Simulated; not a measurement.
## 2H-MoSSe 6 layers, 2H (AA'): dipole of the cell against applied field, fitted and tested on a withheld row

System: 2H-MoSSe 6 layers, 2H (AA'), 6 Se, 6 Mo and 6 S in the cell. Cell as run: a = 3.213, b = 3.213, c = 52.234 Å, angles 90.0, 90.0, 120.0°, 18 atoms. From the study “6-layer 2H-MoSSe (2H stacking) in a perpendicular field”.

Method: plane-wave DFT, PBE-D3(BJ), built-in PAW; response to a field along the normal, atoms held. The program's warnings: xc potential rough in thin density. There is no gap over 0.03 eV, with or without the field. The main runs have no spin polarisation; a magnetic state could lie lower and would change these results. Spin-orbit coupling is left out, which matters for the bands of elements this heavy.

The table, with one value held back:

```csv
applied field (V/Å),dipole of the cell (e·Å)
-0.1,-0.2841
0,-0.1055
0.1,?
0.2,0.2520
0.3,0.4308
```

**Question.** Fit the rows given and predict the dipole of the cell at applied field = 0.1 V/Å.

**Law.** In a weak field the induced dipole is proportional to the field, so the points should lie on a straight line whose intercept is the permanent dipole. In symbols, p = c0 + c1 F, with dipole of the cell in e·Å.

**Fit.** Least squares on 4 rows: the means are 0.1 for F and 0.0733 for the value; the sums about the means are Sxx = 0.1 and Sxy = 0.17873. So c1 = Sxy/Sxx = 1.7873 and c0 = 0.0733 − c1 × 0.1 = -0.10543.

```
applied field (V/Å)  computed       fit  computed − fit
               -0.1   -0.2841  -0.28416         0.00006
                  0   -0.1055  -0.10543        -0.00007
                0.2    0.2520   0.25203        -0.00003
                0.3    0.4308   0.43076         0.00004
```

The slope, 1.79 e Å²/V, is the response of the cell; times 14.40 eV Å it is a polarisability volume α of 25.7 Å³. Over the cell's area of 8.94 Å², 4πα/A = 36.2 Å, which in a slab model is d (1 − 1/ε).

**Prediction.** At applied field = 0.1 V/Å the law predicts 0.07330 e·Å. The computed value is 0.0732 e·Å, 0.00010 below the prediction. The row lies between fitted rows, so this is an interpolation. The miss is 1.9 times the rms residual of the fit, 0.00005.

Measured cost of this study's runs, whether or not they are used above (PBE-D3(BJ), MoSeS, 18 atoms, k-mesh 18×18×1, cutoff 420 eV), all on 4 threads of Arm Neoverse N1, shared host:

| run | runs | wall time |
| --- | --- | --- |
| SCF, bands and DOS | 1 | 7 min |
| SCF and bands | 4 | 8.3 to 10 min each |

[Logs are printed without paths, hosts, clocks, repeated set-up lines and the standing remarks that a program may print on its own settings, such as how far it seeks lower states.]

[Hosts, paths, dates, database ids (printed as entryN), source tags and the programs' standing remarks are cut or masked in the printed files.]

[Maps of the electrostatic potential energy from the program leave out the sawtooth potential of an applied field or a dipole correction, so their vacuum need not be flat; planar profiles and work functions include it.]
